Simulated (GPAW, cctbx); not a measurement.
# CdTe with Zn on a Cd site: what bonding does to one electron reflection, worked out

CdTe with Zn on a Cd site, F-43m (no. 216), a = 13.1130 Å, b = 13.1130 Å, c = 13.1130 Å, α = 90.00°, β = 90.00°, γ = 90.00°.

```
atom  mult.       x       y       z
 Te1     16  0.1199  0.8801  0.8801
 Te2     16  0.1252  0.1252  0.6252
 Cd1     24     1/4     3/4  0.9987
 Cd2      4     1/2       0       0
 Zn1      4       0       0       0
```

The cell is our own: CdTe with Zn on a Cd site, neutral, in a cell of 16 atoms, repeated periodically, so this is a dense ordered array of defects; cell and atoms are relaxed.

A DFT run (GPAW, PBE, 450 eV, 3×3×3 k-points, Fermi–Dirac width 0.1 eV) gives the static X-ray structure factor of 040 as 155.961 e for the conventional cell; superposed free atoms give 151.245 e. **Problem.** Find the Fourier component V of the crystal potential and the two-beam extinction distance at 200 kV in both cases.

### 1. Geometry

The cell volume is Ω = 2254.77 Å³ and d(040) = 3.2782 Å, so g = 1/d = 0.3050 Å⁻¹.

### 2. The nuclei

Electrons feel nuclei as well as electrons, so the nuclear charges are summed with the same phases.

Phase sums Σ exp(2πi h·x), turned so that the total is real and positive: Te +31.866, Cd -27.995, Zn -4.000. Then F_Z = 52 × (+31.866) + 48 × (-27.995) + 30 × (-4.000) = 193.27 e. The electron term has the same sign for this reflection.

### 3. Mott–Bethe

Poisson's equation, term by term, gives V = (e/4πε₀)(F_Z − F)/(πΩg²), with e/4πε₀ = 14.3996 V Å.

The prefactor is 14.3996 × 3.2782²/(π × 2254.77) = 0.02185 V per electron. Free atoms: (193.27 − 151.245) × 0.02185 = 0.918 V. Crystal: (193.27 − 155.961) × 0.02185 = 0.815 V. F changes by +3.12 % and V by -11.2 %: the same 4.72 e is measured against F_Z − F = 42.0 e in place of F = 151.2 e.

### 4. Extinction distance

In the two-beam case ξ = 1/(λU) with U = 2γm₀eV/h², that is ξ = 150.41 V Å²/(γλV).

At 200 kV, λ = 0.02508 Å and γ = 1.3914. Free atoms: ξ = 4695 Å. Crystal: ξ = 5289 Å. The thickness fringes go as sin²(πt/ξ), so the two patterns slip by a quarter of a period when t|1/ξ₁ − 1/ξ₀| = 1/4, at t ≈ 1046 nm, thicker than usual samples. Thermal motion, absorption and many-beam coupling, left out here, change a real pattern.

### 5. Answer

V(040) is 0.82 V against 0.92 V, and ξ is 5289 against 4695 Å. Limits: static atoms, two beams.

What the underlying runs cost (ZnCd7Te8), on shared hosts:

| program | run | level | atoms | k-mesh | cutoff | hardware | wall time |
| --- | --- | --- | --- | --- | --- | --- | --- |
| GPAW | relaxation | PBE | 16 | 2×2×2 | 570 eV | 8 MPI ranks of Arm Neoverse V2 | 5.7 min |
| GPAW | SCF and density | PBE | 16 | 3×3×3 | 450 eV | 8 MPI ranks of Arm Neoverse V2 | 37 s |
| cctbx | structure factors | – | – | – | – | 1 thread of Arm Neoverse V2 | 0.37 s |

Each time is that of one step. Some steps read the files of earlier runs, which need not all be listed here.

[Outputs are excerpts: Python notices, other lines and further rows are left out; steps that failed or that the build refused (PBEsol, TPSS) are not shown.]

[Logs are printed without paths, hosts, clocks, repeated set-up lines and the standing remarks that a program may print on its own settings, such as how far it seeks lower states.]
